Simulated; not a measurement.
# C_i (4-fold void) (0) in a 54-atom cell of SiC (F-43m), part 2 of 2

Wanted: the geometry of C_i (4-fold void) at charge 0 in SiC (F-43m), and the states that it brings. We take a cell of 54 host atoms with 1 C put in.

Plane-wave PAW DFT, r2SCAN; relaxation and single points of a defect supercell.

So far. Step 2 (Relaxing the atoms, r2SCAN): Among the atoms that came to bonding distance: C2–C55 1.36 Å (from 2.18).

### 3. Single point

Level of this step: plane-wave PAW DFT, r2SCAN; single point of a neutral defect supercell on the structure relaxed with r2SCAN; PAW set soft_1.

This run also reports how far each state near the gap is spread.

Contents of q0.point/input.yaml:

```yaml
crystal:
  checkpoint: "../q0.relax.run"
  host: checkpoint
basis:
  ecutwfc: 500
  xc_grid: 2
hamiltonian:
  xc: r2scan
  pseudopotentials: { kind: paw, paw: { folder: soft_1 } }
kpoints:
  mp_grid: { grid: [2, 2, 2], shift: [0.5, 0.5, 0.5] }
scf:
  occupations: { method: fixed }
  max_iter: 100
output:
  forces: true
  eigenvalues: true
  charged_corrections:
    epsilon: 7.06
    static_epsilon: 10.43
    defect_position: [0.25, 0.916667, 0.25]
  eigenstates: { localisation: true }
  populations: true
  band_densities: [{ bands: [v1, v1] }, { bands: [c1, c1] }]
  write_density: true
  write_potential: true
  volumetric_format: npy
checkpoint:
  read: "../q0.relax.run"
  write: "../q0.point.run"
  compress: false
  write_wavefunctions: false
  write_every: 100000
```

Started as:

```
$ dft run input.yaml --threads 4 --pin off --max-ram 7536MiB --backend cpu --events-out ev --progress --plain --runs-dir out
```

Numbers of over 12 decimals in the logs are rounded to 6 here.

The program printed:

```text
[...]
crystal.checkpoint: the structure is that of <dir>, a `relax` run, at its step 31: its result, under r2scan at a charge of 0 e; 55 atoms read, 0 with a starting moment; crystal.structure_sha256 for this input is
[...]
Crystal: 55 atoms, lattice volume = 558.142 Å³
Basis set: ecut = 500 eV, 14163 PW (Γ), exchange–correlation on 144×144×144 points (8 copies of the dense FFT grid, shifted against one another)
Bands: 165, of which v1, the nominal top of the filled ones, is band 110 counted from 1 (109 counted from 0)
Symmetry: 1 space group operations
[...]
k-points: 4 of 8 (time reversal used)
[...]
SCF iter   1: F=—  HF=-24310.518979 eV  |F-HF|=—  |Δ(HF+E_count)|=         —  Δρ=1.75e-6  dr2=1.37e-8  dr2_τ=2.17e-10  ethr=1.97e-11  ⟨swp⟩=3.0  Hψ=1541  notcnv=0
[...]
SCF iter   2: F=-24310.518979 eV  HF=-24310.518979 eV  |F-HF|=2.00e-9  |Δ(HF+E_count)|=   3.69e-9  Δρ=1.10e-6  dr2=5.66e-9  dr2_τ=8.87e-11  ethr=6.24e-12  ⟨swp⟩=7.0  Hψ=3185  notcnv=0
SCF 1 converged in 2 iterations: F = -24310.518979 eV  dr2 = 5.66e-9
[...]
SCF converged after 2 iterations
Free energy (F): -24310.518979 eV
[...]
Internal energy: -24310.518979 eV  (E = F + TS)
E sigma→0 (E₀):  -24310.518979 eV
Fermi energy:    10.979142 eV
[...]
--- Forces (eV/Å), atoms counted from 1 ---
  atom   1  Si    -0.00215574     0.00053203    -0.00273442
  atom   2  C     -0.00014745     0.01071730     0.00356371
  atom   3  Si     0.00303379     0.00307618    -0.00276718
  atom   4  C     -0.00214135    -0.00133498     0.00245123
  [... 11 atoms left out ...]
  atom  16  C     -0.00165128    -0.00060576     0.00223792
  [... 2 atoms left out ...]
  atom  19  Si     0.00508751    -0.00084709    -0.00361688
  atom  20  C     -0.00075183    -0.00212649    -0.00369341
  atom  21  Si    -0.00169108    -0.00418168     0.00005750
  [... 10 atoms left out ...]
  atom  32  C      0.00216472    -0.00077873     0.00152358
  atom  33  Si     0.00032954    -0.00484083     0.00190435
  atom  34  C      0.00092672    -0.00096354    -0.00186726
  [... 20 atoms left out ...]
  atom  55  C     -0.01036182    -0.00552974     0.00596407
  max |Σ_I F_I| component: 4.57e-3 eV/Å
--- Band table (eV) ---
[...]
[... further k-points left out ...]
--- Löwdin populations: 55 sites ---
  site symbol       q [e]
     0     Si      2.9041
     1      C      4.7120
     2     Si      2.9476
     3      C      4.9524
  [... 11 atoms left out ...]
    15      C      4.9537
  [... 2 atoms left out ...]
    18     Si      2.8598
    19      C      4.9746
    20     Si      2.9316
  [... 10 atoms left out ...]
    31      C      4.9734
    32     Si      2.9325
    33      C      4.9674
  [... 20 atoms left out ...]
    54      C      4.3488
  spilling = 0.010583 (of n_electrons = 220.000000)
--- Band densities, each state counted as filled ---
  window                                       electrons  max residual (eV)  cut levels
  bands: [v1, v1]                               2.000000             3.2e-9           0
  bands: [c1, c1]                               2.000000             8.9e-5           0
```

Elapsed: 28 s, on 4 threads of Arm Neoverse V1, shared host; peak memory 2.4 GiB; 1.8 min of CPU time.

From eigenstates.tsv, first k-point; energies on the run's zero. The participation number counts the atoms that a state is spread over, of 55; bands count from 0.

| spin | band | energy (eV) | occupation | participation | largest share on | share |
| --- | --- | --- | --- | --- | --- | --- |
| both | 104 | 8.735 | 2.00 | 40.4 | C4 | 0.05 |
| both | 105 | 8.816 | 2.00 | 42.5 | C50 | 0.04 |
| both | 106 | 8.896 | 2.00 | 32.9 | C4 | 0.07 |
| both | 107 | 9.322 | 2.00 | 39.4 | C36 | 0.04 |
| both | 108 | 9.379 | 2.00 | 40.1 | C24 | 0.04 |
| both | 109 | 10.305 | 2.00 | 8.7 | C55 | 0.22 |
| both | 110 | 11.558 | 0.00 | 5.0 | C55 | 0.42 |
| both | 111 | 12.227 | 0.00 | 45.5 | Si3 | 0.06 |
| both | 112 | 12.397 | 0.00 | 49.6 | Si7 | 0.03 |
| both | 113 | 12.597 | 0.00 | 48.7 | Si29 | 0.03 |
| both | 114 | 13.035 | 0.00 | 49.8 | Si3 | 0.04 |

Under r2SCAN at the first k-point of a 2×2×2 shifted mesh, the highest filled state is spread over 9 of 55 atoms, and the lowest empty one, 1.25 eV above it, is spread over 5 of 55 atoms.

Valence electrons by atom (Löwdin), nearest atoms first, with the excess over far atoms of the same element, which can also hold differences between inequivalent host sites (the log counts sites from 0):

| atom | distance from the centre (Å) | electrons | excess |
| --- | --- | --- | --- |
| C55 | 1.27 | 4.349 | -0.627 |
| Si33 | 1.88 | 2.933 | -0.012 |
| Si21 | 1.88 | 2.932 | -0.013 |
| Si19 | 1.92 | 2.860 | -0.084 |
| Si3 | 2.07 | 2.948 | 0.003 |
| C34 | 2.18 | 4.967 | -0.009 |
| C32 | 2.22 | 4.973 | -0.003 |
| C20 | 2.23 | 4.975 | -0.002 |

Smooth density of the highest filled band in the ac plane at fractional y = 0.917, through the centre.

Values in Å⁻³, 13 rows by 16 columns, each cell a mean:
```
0.00 0.00 0.00 0.01 0.01 0.01 0.00 0.00 0.00 0.00 0.00 0.00 0.00 0.00 0.00 0.00
0.00 0.00 0.00 0.00 0.00 0.00 0.00 0.00 0.00 0.00 0.00 0.00 0.00 0.00 0.00 0.00
0.00 0.00 0.00 0.00 0.00 0.00 0.00 0.00 0.00 0.00 0.00 0.00 0.00 0.00 0.00 0.00
0.00 0.00 0.00 0.00 0.00 0.00 0.00 0.00 0.00 0.00 0.00 0.00 0.00 0.00 0.00 0.00
0.00 0.00 0.00 0.00 0.00 0.00 0.00 0.00 0.00 0.00 0.00 0.00 0.00 0.00 0.00 0.00
0.00 0.00 0.00 0.00 0.00 0.00 0.00 0.00 0.00 0.00 0.00 0.00 0.00 0.01 0.01 0.01
0.00 0.00 0.00 0.00 0.00 0.00 0.00 0.00 0.00 0.00 0.00 0.00 0.00 0.00 0.01 0.01
0.00 0.00 0.00 0.00 0.00 0.00 0.00 0.00 0.00 0.00 0.00 0.00 0.00 0.00 0.00 0.00
0.02 0.01 0.00 0.01 0.01 0.00 0.00 0.00 0.00 0.00 0.00 0.00 0.00 0.00 0.00 0.01
0.02 0.02 0.02 0.05 0.03 0.01 0.00 0.00 0.00 0.00 0.00 0.00 0.00 0.00 0.00 0.00
0.00 0.00 0.02 0.11 0.08 0.02 0.00 0.00 0.00 0.00 0.00 0.00 0.00 0.00 0.00 0.00
0.00 0.00 0.00 0.02 0.04 0.02 0.00 0.00 0.00 0.00 0.00 0.00 0.00 0.00 0.00 0.00
0.00 0.00 0.00 0.01 0.01 0.01 0.01 0.00 0.00 0.00 0.00 0.00 0.00 0.00 0.00 0.00
```
Columns run along a (9.2 Å), rows up along c (9.2 Å).

Smooth density of the lowest empty band in the ac plane at fractional y = 0.917, through the centre.

Ten steps, logarithmic in the rise over the least value, from '0' (0.00 Å⁻³) to '9' (0.17 Å⁻³), each cell a mean:
```
21344433332222222210123333
31134433332212222210123344
32002333322111122210012333
32100122222100112110001233
32100012211000011110000123
21100001110000001100000112
01110011000000011100011111
12222111101111112100122222
22333222110122222210123333
32233322210122222221123343
32112332210012222221113444
32101222211001222221112344
32110112211000122211001233
21011111110000011110000112
11000111100000111000111111
33200011110111111101222222
56642101111122222111222233
57886311011112222110122234
57899741000011222110012233
35799863100000122110001122
23578864100000012110000112
12134553200000011110000011
12321122100111111100111221
12444221111222222100122332
```
Columns run along a (9.2 Å), rows up along c (9.2 Å).

Valence density in the ac plane at fractional y = 0.917, through the centre. It is the smooth field of the valence electrons, not physical close to the nuclei.

Ten even steps from '0' (0.06 e/Å³) to '9' (0.68 e/Å³), each cell a mean:
```
45531001245431001355420012
23321000123321000123310000
11221000011221000012211000
11111100111111111111111111
22211122222111222222111223
54321124543211234543211235
66421124676321124665311135
66531012566421013566421124
35431001245421001345421012
23321000123321000123321001
12221000011211000012221111
32211111111111111111122233
43211122221111122222112334
44321124543211234543212344
54321124675321124665311134
56531012576421013566410013
36764111245421001355410001
13698521123321000123310000
01379842111211000012210000
00136864211111111111111100
21113455321111122221111122
53211234543211234543211234
76421123565321124665311235
67531012466521013576411124
```
Columns run along a (9.2 Å), rows up along c (9.2 Å).

### 4. What came out

| Item | Value |
| --- | --- |
| charge | 0 |
| total moment | none, the run has no spin polarisation |
| energy gained in the first finished relaxation of this state as set up | 5.60 eV, from the start as set up |
| largest displacement from the places given at the start | 1.27 Å |
| neighbours of C55 | C 1.36, Si 1.70, Si 1.88, C 2.50, C 2.50, Si 2.63, Si 2.64 Å |
| highest filled state at the first k-point | spread over 9 of 55 atoms |
| lowest empty state at the first k-point | 1.25 eV above it, spread over 5 of 55 atoms |

**Reading.** At charge 0 the cell relaxes by 5.60 eV from its start (a figure that depends in part on that start) in its first finished relaxation; after the last one (r2SCAN) atoms stand up to 1.27 Å from the places given at the start; at the first k-point the highest filled state is spread over 9 of 55 atoms and the lowest empty one lies 1.25 eV above it. The energy fell by 5.605 eV from the randomly displaced start; against the sites as typed, C55 ends farthest off, by 1.27 Å, once the mean shift is taken out. C55 ends 1.27 Å from where it was put, so the defect's name tells the start alone. What this leaves open: r2SCAN makes the gap too small and tends to spread out bound carriers.

[Logs are printed without paths, hosts, clocks, repeated set-up lines and the standing remarks that a program may print on its own settings, such as how far it seeks lower states.]

[Hosts, paths, dates, database ids (printed as entryN), source tags and the programs' standing remarks are cut or masked in the printed files.]

[A defect's name tells the site on which it was built; relaxed atoms can leave that site.]

[For some hosts the program warned that the k-mesh of the response run may be too coarse for force constants and the static dielectric constant; such warnings are not shown here.]
